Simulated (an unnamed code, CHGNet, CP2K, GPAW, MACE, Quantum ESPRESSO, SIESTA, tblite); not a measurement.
# Quantum ESPRESSO runs on random packing of Na45P55 (at. %) (65 atoms)

Wanted: Quantum ESPRESSO inputs and outputs for random packing of Na45P55 (at. %) (65 atoms), checked against a plane-wave reference.

Method: the method is named at each step, in Quantum ESPRESSO 7.5.

## 1. Starting point

The cell holds 65 atoms: 29 Na and 36 P. Its edges and angles: a = 11.120 Å, b = 11.120 Å, c = 11.120 Å, α = 90.0°, β = 90.0°, γ = 90.0°. 65 atoms (29 Na, 36 P) packed at random in a cube at 2.15 g/cm³ and pushed apart as soft spheres; a start for melting by ab initio MD, not an equilibrated structure. Then every atom was moved at random, 0.05 Å r.m.s. a Cartesian component.

The yardstick, on the same geometry:

```
method                 : Kohn-Sham DFT, PBE, PAW, plane waves (unnamed code); cutoff 420 eV, Γ point, fermi-dirac smearing of 0.05 eV; PAW set soft_2
r.m.s. force component : 0.7795 eV/Å
longest force          : 2.919 eV/Å
pressure               : 3.044 GPa
SCF cycles             : 11
time                   : 18 s on 4 threads of Arm Neoverse V1, shared host
CPU time               : 66 s
```

## 2. PBE, sssp-1.3.0-efficiency, 45/360 Ry

Method: Kohn-Sham DFT, PBE, SSSP efficiency 1.3.0 pseudopotentials, plane waves.

Input file pw.in:

```
&control
  calculation = 'scf'
  pseudo_dir = './pseudo'
  outdir = './tmp'
  disk_io = 'none'
  tprnfor = .true.
  tstress = .true.
/
&system
  ibrav = 0
  nat = 65
  ntyp = 2
  ecutwfc = 45
  ecutrho = 360
  nosym = .true.
  occupations = 'smearing'
  smearing = 'fd'
  degauss = 0.003675
/
&electrons
  conv_thr = 3.3e-07
  electron_maxstep = 100
  mixing_beta = 0.2
  mixing_mode = 'local-TF'
  diagonalization = 'david'
/
ATOMIC_SPECIES
Na 22.990 Na.upf
P 30.974 P.upf
CELL_PARAMETERS angstrom
11.11950 0.00000 0.00000
0.00000 11.11950 0.00000
0.00000 0.00000 11.11950
ATOMIC_POSITIONS crystal
Na 0.96906 0.77913 0.04266
Na 0.43205 0.02577 0.61207
Na 0.94372 0.06404 0.03190
Na 0.21000 0.99836 0.19498
Na 0.55331 0.74467 0.19161
Na 0.72098 0.30797 0.97953
Na 0.88706 0.31675 0.76432
Na 0.41064 0.31145 0.18423
Na 0.10424 0.81824 0.38423
Na 0.12942 0.12751 0.74139
Na 0.19847 0.06438 0.45646
Na 0.81160 0.17016 0.22307
Na 0.36733 0.89733 0.37189
Na 0.47864 0.34497 0.94716
Na 0.72024 0.02050 0.49861
Na 0.03969 0.18165 0.31123
Na 0.96241 0.00999 0.46180
Na 0.32168 0.96007 0.96869
Na 0.36469 0.67531 0.46691
Na 0.59276 0.80266 0.48413
Na 0.02725 0.58369 0.33366
Na 0.52565 0.50157 0.52012
Na 0.13162 0.89288 0.62761
Na 0.30817 0.77484 0.14613
Na 0.90357 0.93248 0.23611
Na 0.84641 0.68478 0.84761
Na 0.13082 0.84981 0.87191
Na 0.70230 0.01762 0.04071
Na 0.64071 0.35623 0.27545
P 0.49710 0.81905 0.89907
P 0.21104 0.24158 0.93765
P 0.46091 0.07671 0.22810
P 0.49484 0.70516 0.66194
P 0.69809 0.29491 0.50096
P 0.66373 0.54327 0.80537
P 0.90516 0.90970 0.85656
P 0.75495 0.11255 0.78570
P 0.70632 0.78551 0.01155
P 0.96774 0.32444 0.52666
P 0.43258 0.10699 0.83941
P 0.30555 0.22107 0.61219
P 0.77029 0.71342 0.34410
P 0.26781 0.40511 0.86169
P 0.17931 0.21896 0.12940
P 0.74419 0.51309 0.59038
P 0.91819 0.38081 0.27642
P 0.44397 0.45939 0.74962
P 0.33310 0.85436 0.75838
P 0.46251 0.18653 0.45015
P 0.26210 0.41676 0.58566
P 0.74019 0.56272 0.22225
P 0.67134 0.92521 0.29838
P 0.36656 0.48821 0.33972
P 0.12232 0.50045 0.05756
P 0.93160 0.01226 0.70023
P 0.59414 0.18410 0.62840
[... 5 atom lines left out ...]
P 0.89963 0.56093 0.07844
P 0.48798 0.51561 0.13212
P 0.15473 0.57954 0.54617
P 0.20507 0.40721 0.23649
K_POINTS gamma
```

Started as:

```console
$ OMP_NUM_THREADS=1 mpirun -np 4 pw.x -in pw.in > output.txt
```

The log of the run:

```text
Program PWSCF
     gamma-point specific algorithms are used
     one sub-group per band group will be used
     scalapack distributed-memory algorithm (size of sub-group:  2*  2 procs)
     Parallelization info
     sticks:   dense  smooth     PW     G-vecs:    dense   smooth      PW
     Min        3160    1578    393               267756    94602   11812
     Max        3162    1580    396               267763    94611   11816
     Sum       12645    6317   1581              1071043   378429   47257
     bravais-lattice index     =            0
     lattice parameter (alat)  =      21.0128  a.u.
     unit-cell volume          =    9277.9575 (a.u.)^3
     number of atoms/cell      =           65
     number of atomic types    =            2
     number of electrons       =       441.00
     number of Kohn-Sham states=          265
     kinetic-energy cutoff     =      45.0000  Ry
     charge density cutoff     =     360.0000  Ry
     scf convergence threshold =      3.3E-07
     mixing beta               =       0.2000
     number of iterations used =            8  local-TF  mixing
     Exchange-correlation= PBE
                           (   1   4   3   4   0   0   0)
     crystal axes: (cart. coord. in units of alat)
               a(1) = (   1.000000   0.000000   0.000000 )
               a(2) = (   0.000000   1.000000   0.000000 )
               a(3) = (   0.000000   0.000000   1.000000 )
     reciprocal axes: (cart. coord. in units 2 pi/alat)
               b(1) = (  1.000000  0.000000  0.000000 )
               b(2) = (  0.000000  1.000000  0.000000 )
               b(3) = (  0.000000  0.000000  1.000000 )
     PseudoPot. # 1 for Na:
     Pseudo is Ultrasoft, Zval =  9.0
     PseudoPot. # 2 for P :
     Pseudo is Ultrasoft + core correction, Zval =  5.0
     atomic species   valence    mass     pseudopotential
     Na                9.00    22.99000     Na( 1.00)
     P                 5.00    30.97400     P ( 1.00)
     No symmetry found
   Cartesian axes
     number of k points=     1  Fermi-Dirac smearing, width (Ry)=  0.0037
                       cart. coord. in units 2pi/alat
        k(    1) = (   0.0000000   0.0000000   0.0000000), wk =   2.0000000
     Dense  grid:   535522 G-vectors     FFT dimensions: ( 128, 128, 128)
     Smooth grid:   189215 G-vectors     FFT dimensions: (  90,  90,  90)
     Initial potential from superposition of free atoms
     starting charge     440.8118, renormalised to     441.0000
     Starting wfcs are  289 randomized atomic wfcs
     Self-consistent Calculation
     iteration #  1     ecut=    45.00 Ry     beta= 0.20
     Threshold (ethr) on eigenvalues was too large:
     Diagonalizing with lowered threshold
     total energy              =   -3268.85818857 Ry
     estimated scf accuracy    <       2.75288486 Ry
     iteration #  2     ecut=    45.00 Ry     beta= 0.20
     total energy              =   -3268.43301472 Ry
     estimated scf accuracy    <       1.83016354 Ry
     iteration #  3     ecut=    45.00 Ry     beta= 0.20
     total energy              =   -3268.59309657 Ry
     estimated scf accuracy    <       0.39689076 Ry
     iteration #  4     ecut=    45.00 Ry     beta= 0.20
     total energy              =   -3268.56632825 Ry
     estimated scf accuracy    <       0.22427074 Ry
     iteration #  5     ecut=    45.00 Ry     beta= 0.20
     total energy              =   -3268.57555502 Ry
     estimated scf accuracy    <       0.05119705 Ry
     iteration #  6     ecut=    45.00 Ry     beta= 0.20
     total energy              =   -3268.57322412 Ry
     estimated scf accuracy    <       0.02166051 Ry
[...]
c_bands:  1 eigenvalues not converged
[...]
total energy              =   -3268.57490448 Ry
[...]
iteration # 15     ecut=    45.00 Ry     beta= 0.20
     total energy              =   -3268.57490910 Ry
     estimated scf accuracy    <       0.00000112 Ry
     iteration # 16     ecut=    45.00 Ry     beta= 0.20
     total energy              =   -3268.57491211 Ry
     estimated scf accuracy    <       0.00000037 Ry
     iteration # 17     ecut=    45.00 Ry     beta= 0.20
     End of self-consistent calculation
          k = 0.0000 0.0000 0.0000 ( 23629 PWs)   bands (ev):
   -48.3246 -48.2992 -48.2224 -48.2130 -47.9966 -47.8968 -47.8270 -47.7890
   -47.7879 -47.7782 -47.7179 -47.6635 -47.4873 -47.4229 -47.3819 -47.3670
   -47.3466 -47.3139 -47.3039 -47.2430 -47.2247 -47.1988 -47.1572 -47.0388
   -47.0096 -46.9063 -46.8063 -46.7403 -46.4489 -20.4061 -20.3247 -20.2983
   -20.2713 -20.2598 -20.2051 -20.1890 -20.1653 -20.1562 -20.1343 -20.1306
   -20.0813 -20.0328 -19.9701 -19.9008 -19.8820 -19.8365 -19.8340 -19.8171
[...]
6.4647   6.5677   6.7185   6.7756   6.8005   6.8655   6.9589   6.9874
     7.0217   7.1813   7.2307   7.2690   7.3316   7.5222   7.5402   7.6569
     7.7100   7.7639   7.8701   7.9173   8.0398   8.0864   8.1694   8.2958
     8.3421
     the Fermi energy is     5.0750 ev
!    total energy              =   -3268.57491740 Ry
     estimated scf accuracy    <       0.00000012 Ry
     smearing contrib. (-TS)   =      -0.03012855 Ry
     internal energy E=F+TS    =   -3268.54478885 Ry
     The total energy is F=E-TS. E is the sum of the following terms:
     one-electron contribution =   -2503.24020820 Ry
     hartree contribution      =    1377.97404010 Ry
     xc contribution           =    -571.83013269 Ry
     ewald contribution        =   -1571.44848806 Ry
     convergence has been achieved in  17 iterations
     Forces acting on atoms (cartesian axes, Ry/au):
     atom    1 type  1   force =     0.02034961   -0.00758931    0.02706523
     atom    2 type  1   force =    -0.00124954   -0.06773118    0.01979687
     atom    3 type  1   force =     0.04054026    0.02413785   -0.02622311
     atom    4 type  1   force =    -0.00835228   -0.00100000   -0.00547435
     atom    5 type  1   force =    -0.00003724   -0.00654633   -0.00744954
     atom    6 type  1   force =    -0.01021922    0.01833417   -0.01420129
[...]
atom   63 type  2   force =     0.00539987    0.04338395    0.04309731
     atom   64 type  2   force =    -0.02284937   -0.00422326    0.04614863
     atom   65 type  2   force =    -0.03970012    0.01564847   -0.00891137
     Total force =     0.426215     Total SCF correction =     0.000920
     Computing stress (Cartesian axis) and pressure
          total   stress  (Ry/bohr**3)                   (kbar)     P=       31.52
   0.00019287   0.00003788  -0.00002250           28.37        5.57       -3.31
   0.00003788   0.00026115  -0.00004002            5.57       38.42       -5.89
  -0.00002250  -0.00004002   0.00018885           -3.31       -5.89       27.78
     Message from routine punch:
     Nothing written, as per user request (disk_io='none')
```

Banners, paths, timers and routine set-up lines are dropped from the logs unmarked, and long logs keep their key lines alone; longer cuts are marked.

Numbers from this run, and their distance from the reference:

- r.m.s. force component: 0.7847 eV/Å
- r.m.s. difference of force components: 8.878 meV/Å
- longest difference of force vectors: 34.65 meV/Å
- force difference over r.m.s. force: 1.139 %
- slope of forces against the reference's: 1.007
- correlation of force components: 1
- pressure: 3.152 GPa
- pressure difference: 0.1079 GPa

Length of the force difference by element (eV/Å):

```
element  atoms   mean   most
     Na     29  0.014  0.035
      P     36  0.014  0.029
```

The surroundings of P33, which bears the longest force, nearest first, numbered as they follow in the input and with coordinates relative to it.

```csv
atom,x,y,z,distance (Å),Fx,Fy,Fz (eV/Å)
P33,0.00,0.00,0.00,0.00,-0.92,0.20,2.79
Na20,1.09,1.08,-1.98,2.50,0.94,-0.15,0.13
Na19,-1.45,-0.33,-2.17,2.63,-0.84,0.29,0.35
P48,-1.80,1.66,1.07,2.67,2.04,-1.28,-0.76
Na22,0.34,-2.26,-1.58,2.78,-0.16,-0.82,-0.19
P30,0.03,1.27,2.64,2.93,0.81,-0.04,0.02
P47,-0.57,-2.73,0.97,2.96,-0.24,0.75,-0.91
P35,1.88,-1.80,1.59,3.05,-0.87,-1.25,-2.24
P45,2.77,-2.14,-0.80,3.59,0.78,-0.61,2.07
Na2,-0.70,3.57,-0.55,3.67,-0.03,-1.74,0.51
```

Forces lie 1.1 % from the reference's.

## 3. PBE, sssp-1.3.0-efficiency, 25/200 Ry

Method: Kohn-Sham DFT, PBE, SSSP efficiency 1.3.0 pseudopotentials, plane waves.

pw.in: that of step 2 with these lines changed.

```diff
@@ -12,4 +12,4 @@
   ntyp = 2
-  ecutwfc = 45
-  ecutrho = 360
+  ecutwfc = 25
+  ecutrho = 200
   nosym = .true.
```

Started as:

```console
$ OMP_NUM_THREADS=1 mpirun -np 2 pw.x -in pw.in > output.txt
```

The log of the run:

```text
[banner, memory and clock lines left out]
Program PWSCF
     gamma-point specific algorithms are used
     bravais-lattice index     =            0
     lattice parameter (alat)  =      21.0128  a.u.
     unit-cell volume          =    9277.9575 (a.u.)^3
     number of atoms/cell      =           65
     number of atomic types    =            2
     number of electrons       =       441.00
     number of Kohn-Sham states=          265
     kinetic-energy cutoff     =      25.0000  Ry
[... lines left out ...]
     scf convergence threshold =      3.3E-07
[... lines left out ...]
     number of k points=     1  Fermi-Dirac smearing, width (Ry)=  0.0037
[... lines left out ...]
     total energy              =   -3267.06104193 Ry
[... lines left out ...]
     total energy              =   -3266.61415490 Ry
[... lines left out ...]
     total energy              =   -3266.77902551 Ry
[... lines left out ...]
     total energy              =   -3266.75787506 Ry
[... lines left out ...]
     total energy              =   -3266.75787535 Ry
[... lines left out ...]
          k = 0.0000 0.0000 0.0000 (  9775 PWs)   bands (ev):
   -48.5369 -48.5151 -48.4441 -48.4266 -48.2181 -48.1238 -48.0469 -48.0171
   -48.0063 -48.0011 -47.9377 -47.8814 -47.7146 -47.6577 -47.6165 -47.5885
   -47.5736 -47.5408 -47.5360 -47.4786 -47.4592 -47.4296 -47.3988 -47.2695
[...]
7.0151   7.1751   7.2245   7.2633   7.3262   7.5168   7.5341   7.6500
     7.7036   7.7572   7.8631   7.9111   8.0336   8.0803   8.1637   8.2912
     8.3497
     the Fermi energy is     5.0680 ev
!    total energy              =   -3266.75787568 Ry
     estimated scf accuracy    <       0.00000017 Ry
     smearing contrib. (-TS)   =      -0.03011364 Ry
     internal energy E=F+TS    =   -3266.72776204 Ry
     The total energy is F=E-TS. E is the sum of the following terms:
     one-electron contribution =   -2497.65520348 Ry
     hartree contribution      =    1373.28028521 Ry
     xc contribution           =    -570.90435570 Ry
     ewald contribution        =   -1571.44848806 Ry
     convergence has been achieved in  17 iterations
     Forces acting on atoms (cartesian axes, Ry/au):
     atom    1 type  1   force =     0.01994615   -0.00757618    0.02682155
     atom    2 type  1   force =    -0.00124856   -0.06699956    0.02000144
     atom    3 type  1   force =     0.04037541    0.02413776   -0.02598314
[...]
atom   64 type  2   force =    -0.02270230   -0.00393984    0.04564055
     atom   65 type  2   force =    -0.03950786    0.01545773   -0.00892208
     Total force =     0.423291     Total SCF correction =     0.001044
     Computing stress (Cartesian axis) and pressure
          total   stress  (Ry/bohr**3)                   (kbar)     P=     -151.78
  -0.00105342   0.00003814  -0.00002259         -154.96        5.61       -3.32
   0.00003814  -0.00098453  -0.00004025            5.61     -144.83       -5.92
  -0.00002259  -0.00004025  -0.00105738           -3.32       -5.92     -155.55
     Message from routine punch:
     Nothing written, as per user request (disk_io='none')
```

Numbers from this run, and their distance from the reference:

| Property | Result |
| --- | --- |
| r.m.s. force component | 0.7794 eV/Å |
| r.m.s. difference of force components | 7.55 meV/Å |
| longest difference of force vectors | 38.12 meV/Å |
| force difference over r.m.s. force | 0.9686 % |
| slope of forces against the reference's | 0.9998 |
| correlation of force components | 1 |
| pressure | -15.18 GPa |
| pressure difference | -18.22 GPa |
| energy less the same-level run's | 380.3 meV/atom |
| r.m.s. force difference from the same-level run | 8.574 meV/Å |

This is a coarse setting, run to see what it loses.

Against the first run (1.1 %), the force difference from the reference is 0.97 %.

## 4. All runs compared

Differences are against the plane-wave reference, forces as r.m.s. over components; share is that over the reference's r.m.s. force, slope the least-squares factor from reference forces to these. Total energies of different programs have different zeros and aren't compared.

| run | Δ force, r.m.s. (meV/Å) | share (%) | slope | Δ pressure (GPa) | cores | CPU time | memory (GiB) |
| --- | --- | --- | --- | --- | --- | --- | --- |
| reference | - | - | - | - | 4 | 66 s | 1.4 |
| QE PBE, sssp-1.3.0-efficiency, 45/360 Ry | 8.88 | 1.14 | 1.007 | 0.108 | 4 | - | - |
| QE PBE, sssp-1.3.0-efficiency, 25/200 Ry (coarse) | 7.55 | 0.969 | 1.000 | -18.2 | 2 | - | - |

Rows marked coarse were listed beforehand as settings not expected to be converged; some can still land near the reference.

CPU time is summed over cores on a shared host, where runs went side by side, so it is rough.

Within one program, basis, potentials and functional, energies share a zero. Each run against its twin at the usual cutoff or grid and solver:

```
                                     run                              twin  Δ energy (meV/atom)  Δ force, r.m.s. (meV/Å)
QE PBE, sssp-1.3.0-efficiency, 25/200 Ry  sssp-1.3.0-efficiency, 45/360 Ry                  380                     8.57
```

## 5. What came out

| Quantity | Value |
| --- | --- |
| nearest in forces | QE PBE, sssp-1.3.0-efficiency, 25/200 Ry (coarse), 0.97 % |

In words: PBE on plane waves or a grid with other potentials, cutoffs or grids, coarse settings apart, differs from the reference by 1.1 % (QE PBE, sssp-1.3.0-efficiency, 45/360 Ry) of the r.m.s. force; this holds the reference's own error, so differences of a few per cent don't tell which side is nearer the exact PBE result (QE's 45 Ry are 612 eV, against the reference's 420 eV). Runs with settings chosen to be coarse differ by 0.97 % (QE PBE, sssp-1.3.0-efficiency, 25/200 Ry), their programs' other errors included. In pressure, QE PBE, sssp-1.3.0-efficiency, 25/200 Ry misses by -18.2 GPa, at the same functional; a cutoff this low leaves a large Pulay stress. The electron count is odd in these runs, and they have no spin polarisation, so the unpaired electron is spread evenly over both spins. The reference's pressure of 3.0 GPa belongs to a cell and atoms that aren't relaxed at this level. The electron count is odd and the run has no spin polarisation, so levels at the top are partly filled by construction. The electronic-structure runs sample only Γ, in a cell whose shortest periodic width is 11 Å, which is coarse for a cell with partly filled levels.

[Also dropped from logs without a mark: logging warnings of Python, and SIESTA's first energy breakdown and zero terms.]

[Logs are printed without paths, hosts, clocks, repeated set-up lines and the standing remarks that a program may print on its own settings, such as how far it seeks lower states.]

[Hosts, paths, dates, database ids (printed as entryN), source tags and the programs' standing remarks are cut or masked in the printed files.]
